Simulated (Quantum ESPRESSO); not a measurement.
# SiGe ([001] superlattice of 4 + 4 atomic layers, cell built by hand): band edges, effective masses and transport, part 3 of 8

Wanted: the gap, valleys, effective masses and constant-relaxation-time transport of SiGe ([001] superlattice of 4 + 4 atomic layers, cell built by hand).

Quantum ESPRESSO 7.5; DFT PBEsol, scalar-relativistic, plane waves, GBRV ultrasoft pseudopotentials.

So far, gap on the ground-state mesh (eV): step 2 (a first look on a coarse mesh) 0.418; step 3 (relaxing the structure) 0.257. The relaxed cell has a, b, c = 3.921, 3.919, 11.083 Å (conventional setting).

The structure was built from a prototype and need not be the compound's stable phase.

## (4) Ground state

The self-consistent density of the unstrained cell, on which its band runs build.

File scf.in:

```
 &control
    calculation='scf',
    prefix='x',
    outdir='./tmp',
    pseudo_dir='./pseudo',
    tprnfor=.true.,
    tstress=.true.,
 /
 &system
    ibrav=0,
    nat=8,
    ntyp=2,
    ecutwfc=45.0,
    ecutrho=270.0,
    occupations='fixed',
    nbnd=38,
 /
 &electrons
    conv_thr=1.0d-12,
    mixing_beta=0.7,
    electron_maxstep=100,
 /
ATOMIC_SPECIES
 Si     28.0850  Si.upf
 Ge     72.6300  Ge.upf
CELL_PARAMETERS angstrom
     3.921081601    0.000000000    0.000000000
     0.000000000    3.918567901    0.000000000
     0.000000000    0.000000000   11.083198521
ATOMIC_POSITIONS crystal
 Si     0.750000000   0.000000000   0.819696602
 Si     0.750000000   0.500000000   0.939731862
 Si     0.250000000   0.500000000   0.060268138
 Si     0.250000000   0.000000000   0.180303398
 Ge     0.750000000   0.000000000   0.304957532
 Ge     0.750000000   0.500000000   0.435214360
 Ge     0.250000000   0.500000000   0.564785640
 Ge     0.250000000   0.000000000   0.695042468
K_POINTS automatic
 8 8 4 0 0 0
```

Launch:

```sh
> OMP_NUM_THREADS=1 mpirun -n 4 pw.x -nk 4 -in scf.in > scf.out
```

Log:

```text
[banner, memory and clock lines left out]
Program PWSCF v.7.5

     Message from routine setup:
     using ibrav=0 with symmetry is DISCOURAGED, use correct ibrav instead

     G-vector sticks info

     bravais-lattice index     =            0
     lattice parameter (alat)  =       7.4098  a.u.
     unit-cell volume          =    1149.1983 (a.u.)^3
     number of atoms/cell      =            8
     number of atomic types    =            2
     number of electrons       =        72.00
     number of Kohn-Sham states=           38
     kinetic-energy cutoff     =      45.0000  Ry
     charge density cutoff     =     270.0000  Ry
     scf convergence threshold =      1.0E-12
     mixing beta               =       0.7000
     number of iterations used =            8  plain     mixing
     Exchange-correlation= SLA  PW   PSX  PSC
                           (   1   4  10   8   0   0   0)

     celldm(1)=   7.409770  celldm(2)=   0.000000  celldm(3)=   0.000000
     celldm(4)=   0.000000  celldm(5)=   0.000000  celldm(6)=   0.000000

     crystal axes: (cart. coord. in units of alat)
               a(1) = (   1.000000   0.000000   0.000000 )
               a(2) = (   0.000000   0.999359   0.000000 )
               a(3) = (   0.000000   0.000000   2.826567 )

     reciprocal axes: (cart. coord. in units 2 pi/alat)
               b(1) = (  1.000000  0.000000  0.000000 )
               b(2) = (  0.000000  1.000641  0.000000 )
               b(3) = (  0.000000  0.000000  0.353786 )

     PseudoPot. # 1 for Si read from file:
     ./pseudo/Si.upf
     Pseudo is Ultrasoft + core correction, Zval =  4.0
     Using radial grid of  899 points,  6 beta functions with:
                l(1) =   0
                l(2) =   0
                l(3) =   1
                l(4) =   1
                l(5) =   2
                l(6) =   2
     Q(r) pseudized with  8 coefficients,  rinner =    0.900   0.900   0.900
                                                       0.900   0.900

     PseudoPot. # 2 for Ge read from file:
     ./pseudo/Ge.upf
     Pseudo is Ultrasoft + core correction, Zval = 14.0
     Using radial grid of  873 points,  6 beta functions with:
                l(1) =   0
                l(2) =   0
                l(3) =   1
                l(4) =   1
                l(5) =   2
                l(6) =   2
     Q(r) pseudized with  8 coefficients,  rinner =    1.400   1.400   1.400
                                                       1.400   1.400

     atomic species   valence    mass     pseudopotential
     Si                4.00    28.08500     Si( 1.00)
     Ge               14.00    72.63000     Ge( 1.00)

      8 Sym. Ops., with inversion, found ( 4 have fractional translation)

   Cartesian axes

     site n.     atom                  positions (alat units)
         1        Si     tau(   1) = (   0.7500000   0.0000000   2.3169271  )
         2        Si     tau(   2) = (   0.7500000   0.4996795   2.6562147  )
         3        Si     tau(   3) = (   0.2500000   0.4996795   0.1703519  )
         4        Si     tau(   4) = (   0.2500000   0.0000000   0.5096396  )
         5        Ge     tau(   5) = (   0.7500000   0.0000000   0.8619828  )
         6        Ge     tau(   6) = (   0.7500000   0.4996795   1.2301624  )
         7        Ge     tau(   7) = (   0.2500000   0.4996795   1.5964043  )
         8        Ge     tau(   8) = (   0.2500000   0.0000000   1.9645839  )

     number of k points=    75
                       cart. coord. in units 2pi/alat
        k(    1) = (   0.0000000   0.0000000   0.0000000), wk =   0.0078125
        k(    2) = (   0.0000000   0.0000000   0.0884465), wk =   0.0156250
        k(    3) = (   0.0000000   0.0000000  -0.1768931), wk =   0.0078125
        k(    4) = (   0.0000000   0.1250802   0.0000000), wk =   0.0156250
        k(    5) = (   0.0000000   0.1250802   0.0884465), wk =   0.0312500
        k(    6) = (   0.0000000   0.1250802  -0.1768931), wk =   0.0156250
        k(    7) = (   0.0000000   0.2501604   0.0000000), wk =   0.0156250
        k(    8) = (   0.0000000   0.2501604   0.0884465), wk =   0.0312500
        k(    9) = (   0.0000000   0.2501604  -0.1768931), wk =   0.0156250
        k(   10) = (   0.0000000   0.3752406   0.0000000), wk =   0.0156250
        k(   11) = (   0.0000000   0.3752406   0.0884465), wk =   0.0312500
        k(   12) = (   0.0000000   0.3752406  -0.1768931), wk =   0.0156250
        k(   13) = (   0.0000000  -0.5003207   0.0000000), wk =   0.0078125
        k(   14) = (   0.0000000  -0.5003207   0.0884465), wk =   0.0156250
        k(   15) = (   0.0000000  -0.5003207  -0.1768931), wk =   0.0078125
        k(   16) = (   0.1250000   0.0000000   0.0000000), wk =   0.0156250
[...]
k(   68) = (  -0.5000000   0.2501604   0.0884465), wk =   0.0312500
        k(   69) = (  -0.5000000   0.2501604  -0.1768931), wk =   0.0156250
        k(   70) = (  -0.5000000   0.3752406   0.0000000), wk =   0.0156250
        k(   71) = (  -0.5000000   0.3752406   0.0884465), wk =   0.0312500
        k(   72) = (  -0.5000000   0.3752406  -0.1768931), wk =   0.0156250
        k(   73) = (  -0.5000000  -0.5003207   0.0000000), wk =   0.0078125
        k(   74) = (  -0.5000000  -0.5003207   0.0884465), wk =   0.0156250
        k(   75) = (  -0.5000000  -0.5003207  -0.1768931), wk =   0.0078125

     Dense  grid:    86217 G-vectors     FFT dimensions: (  40,  40, 120)

     Smooth grid:    46865 G-vectors     FFT dimensions: (  32,  32,  90)

     Initial potential from superposition of free atoms

     starting charge      71.9942, renormalised to      72.0000
     Starting wfcs are   52 randomized atomic wfcs

     per-process dynamical memory:   124.5 Mb

     Self-consistent Calculation

     iteration #  1     ecut=    45.00 Ry     beta= 0.70
     Davidson diagonalization with overlap
     ethr =  1.00E-02,  avg # of iterations =  2.2

     Threshold (ethr) on eigenvalues was too large:
     Diagonalizing with lowered threshold

     Davidson diagonalization with overlap
     ethr =  2.28E-04,  avg # of iterations =  3.4

     total energy              =    -890.98515547 Ry
     estimated scf accuracy    <       0.17494610 Ry

     iteration #  2     ecut=    45.00 Ry     beta= 0.70
     Davidson diagonalization with overlap
     ethr =  2.43E-04,  avg # of iterations =  2.2

     total energy              =    -890.97879301 Ry
     estimated scf accuracy    <       0.03141844 Ry

     iteration #  3     ecut=    45.00 Ry     beta= 0.70
     Davidson diagonalization with overlap
     ethr =  4.36E-05,  avg # of iterations =  7.2

[...]
5.7227   5.8758   5.8977   6.5822   8.5545   8.6006

          k = 0.0000 0.3752 0.0884 (  5858 PWs)   bands (ev):

[...]
5.6845   6.0892   6.1394   6.5608   8.2231   8.9063

          k = 0.0000 0.3752-0.1769 (  5856 PWs)   bands (ev):

[...]
5.6339   5.6593   6.1865   6.5328   8.5830   8.8203

          k = 0.0000-0.5003 0.0000 (  5880 PWs)   bands (ev):

[...]
5.9965   6.0146   6.0180   6.2962   8.0763   8.1257

          k = 0.0000-0.5003 0.0884 (  5870 PWs)   bands (ev):

[...]
5.6206   5.8864   5.9805   6.2925   8.4955   8.5425

          k = 0.0000-0.5003-0.1769 (  5852 PWs)   bands (ev):

[...]
5.6224   5.9087   5.9564   6.2889   9.0930   9.1012

          k = 0.1250 0.0000 0.0000 (  5830 PWs)   bands (ev):

[...]
5.5099   6.0654   6.7574   7.3048   7.9189   8.7166

          k = 0.1250 0.0000 0.0884 (  5829 PWs)   bands (ev):

[...]
k = 0.1250 0.0000-0.1769 (  5822 PWs)   bands (ev):

[...]
k = 0.1250 0.1251 0.0000 (  5835 PWs)   bands (ev):

[...]
k = 0.1250 0.1251 0.0884 (  5838 PWs)   bands (ev):

[...]
k = 0.1250 0.1251-0.1769 (  5854 PWs)   bands (ev):

[...]
k = 0.1250 0.2502 0.0000 (  5849 PWs)   bands (ev):

[...]
k = 0.1250 0.2502 0.0884 (  5849 PWs)   bands (ev):

[...]
k = 0.1250 0.2502-0.1769 (  5848 PWs)   bands (ev):

[...]
k = 0.1250 0.3752 0.0000 (  5864 PWs)   bands (ev):

[...]
k = 0.1250 0.3752 0.0884 (  5859 PWs)   bands (ev):

[...]
k = 0.1250 0.3752-0.1769 (  5856 PWs)   bands (ev):

[...]
k = 0.1250-0.5003 0.0000 (  5880 PWs)   bands (ev):

[...]
k = 0.1250-0.5003 0.0884 (  5858 PWs)   bands (ev):

[...]
k = 0.1250-0.5003-0.1769 (  5852 PWs)   bands (ev):

[...]
k = 0.2500 0.0000-0.1769 (  5840 PWs)   bands (ev):

[...]
k = 0.2500 0.1251-0.1769 (  5848 PWs)   bands (ev):

[...]
k = 0.2500 0.2502-0.1769 (  5868 PWs)   bands (ev):

[...]
k = 0.2500 0.3752-0.1769 (  5876 PWs)   bands (ev):

[...]
k = 0.2500-0.5003 0.0000 (  5890 PWs)   bands (ev):

[...]
k = 0.2500-0.5003 0.0884 (  5868 PWs)   bands (ev):

[...]
k = 0.2500-0.5003-0.1769 (  5868 PWs)   bands (ev):

[...]
k = 0.3750 0.0000 0.0000 (  5858 PWs)   bands (ev):

[...]
k = 0.3750 0.0000 0.0884 (  5860 PWs)   bands (ev):

[...]
k = 0.3750 0.0000-0.1769 (  5856 PWs)   bands (ev):

[...]
k = 0.3750 0.1251 0.0000 (  5860 PWs)   bands (ev):

[...]
k = 0.3750 0.1251 0.0884 (  5856 PWs)   bands (ev):

[...]
k = 0.3750 0.1251-0.1769 (  5856 PWs)   bands (ev):

[...]
k = 0.3750 0.2502 0.0000 (  5876 PWs)   bands (ev):

[...]
k = 0.3750 0.2502 0.0884 (  5869 PWs)   bands (ev):

[...]
k = 0.3750 0.2502-0.1769 (  5876 PWs)   bands (ev):

[...]
k = 0.3750 0.3752 0.0000 (  5867 PWs)   bands (ev):

[...]
k = 0.3750 0.3752 0.0884 (  5871 PWs)   bands (ev):

[...]
k = 0.3750 0.3752-0.1769 (  5886 PWs)   bands (ev):

[...]
k = 0.3750-0.5003 0.0000 (  5868 PWs)   bands (ev):

[...]
k = 0.3750-0.5003 0.0884 (  5874 PWs)   bands (ev):

[...]
k = 0.3750-0.5003-0.1769 (  5880 PWs)   bands (ev):

[...]
k =-0.5000 0.0000 0.0000 (  5880 PWs)   bands (ev):

[...]
k =-0.5000 0.0000 0.0884 (  5866 PWs)   bands (ev):

[...]
k =-0.5000 0.0000-0.1769 (  5852 PWs)   bands (ev):

[...]
k =-0.5000 0.1251 0.0000 (  5884 PWs)   bands (ev):

[...]
k =-0.5000 0.1251 0.0884 (  5862 PWs)   bands (ev):

[...]
k =-0.5000 0.1251-0.1769 (  5848 PWs)   bands (ev):

[...]
k =-0.5000 0.2502 0.0000 (  5890 PWs)   bands (ev):

[...]
k =-0.5000 0.2502 0.0884 (  5864 PWs)   bands (ev):

[...]
k =-0.5000 0.2502-0.1769 (  5868 PWs)   bands (ev):

[...]
k =-0.5000 0.3752 0.0000 (  5872 PWs)   bands (ev):

[...]
k =-0.5000 0.3752 0.0884 (  5876 PWs)   bands (ev):

[...]
4.2695   4.2695   4.5202   4.5202   8.1253   8.1253

          k =-0.5000 0.3752-0.1769 (  5880 PWs)   bands (ev):

[...]
4.4315   4.4315   4.5014   4.5014   8.4903   8.4904

          k =-0.5000-0.5003 0.0000 (  5848 PWs)   bands (ev):

[...]
4.3395   4.3395   4.3481   4.3481   7.9582   7.9593

          k =-0.5000-0.5003 0.0884 (  5860 PWs)   bands (ev):

   -17.2628 -17.2628 -17.2175 -17.2175 -17.1245 -17.1245 -17.1153 -17.1153
   -17.0631 -17.0631 -17.0339 -17.0339 -17.0204 -17.0204 -17.0199 -17.0199
   -16.9426 -16.9426 -16.9055 -16.9055  -1.3605  -1.3605  -1.2739  -1.2739
    -0.6827  -0.6827  -0.6187  -0.6187   3.4978   3.4978   3.5008   3.5008
     4.1696   4.1696   4.1762   4.1762   8.2985   8.3047

          k =-0.5000-0.5003-0.1769 (  5864 PWs)   bands (ev):

   -17.2628 -17.2628 -17.2175 -17.2175 -17.1245 -17.1245 -17.1153 -17.1153
   -17.0631 -17.0631 -17.0339 -17.0339 -17.0204 -17.0204 -17.0199 -17.0199
   -16.9426 -16.9426 -16.9055 -16.9055  -1.3586  -1.3586  -1.2713  -1.2713
    -0.6878  -0.6878  -0.6231  -0.6231   3.7145   3.7145   3.7205   3.7205
     3.8956   3.8956   3.8982   3.8982   8.9232   8.9232

     highest occupied, lowest unoccupied level (ev):     7.3802    7.6369

!    total energy              =    -890.99514064 Ry
     estimated scf accuracy    <          1.1E-13 Ry

     The total energy is the sum of the following terms:
     one-electron contribution =    -842.57459144 Ry
     hartree contribution      =     478.97291903 Ry
     xc contribution           =    -247.60899161 Ry
     ewald contribution        =    -279.78447662 Ry

     convergence has been achieved in  14 iterations

     Forces acting on atoms (cartesian axes, Ry/au):

     atom    1 type  1   force =     0.00000000    0.00000000    0.00001017
     atom    2 type  1   force =     0.00000000    0.00000000    0.00001249
     atom    3 type  1   force =     0.00000000    0.00000000   -0.00001249
     atom    4 type  1   force =     0.00000000    0.00000000   -0.00001017
     atom    5 type  2   force =     0.00000000    0.00000000   -0.00000070
     atom    6 type  2   force =     0.00000000    0.00000000    0.00001804
     atom    7 type  2   force =     0.00000000    0.00000000   -0.00001804
     atom    8 type  2   force =     0.00000000    0.00000000    0.00000070

     Total force =     0.000034     Total SCF correction =     0.000001

     Computing stress (Cartesian axis) and pressure

          total   stress  (Ry/bohr**3)                   (kbar)     P=       -0.01
   0.00000010   0.00000000   0.00000000            0.01        0.00        0.00
   0.00000000  -0.00000009   0.00000000            0.00       -0.01        0.00
   0.00000000   0.00000000  -0.00000011            0.00        0.00       -0.02

     XML data file, charge density, pseudopotentials, collected wavefunctions
```

It took 2.1 min on 4 MPI ranks of Arm Neoverse V1, shared host; peak memory 0.23 GiB.

The run ends at a pressure of 0.00 GPa, with forces up to 4.6e-4 eV/Å.

[end of part 3 of 8]

[Launcher and loader lines and one remark on files are left out of these logs.]

[Logs are printed without paths, hosts, clocks, repeated set-up lines and the standing remarks that a program may print on its own settings, such as how far it seeks lower states.]

[Hosts, paths, dates, database ids (printed as entryN), source tags and the programs' standing remarks are cut or masked in the printed files.]
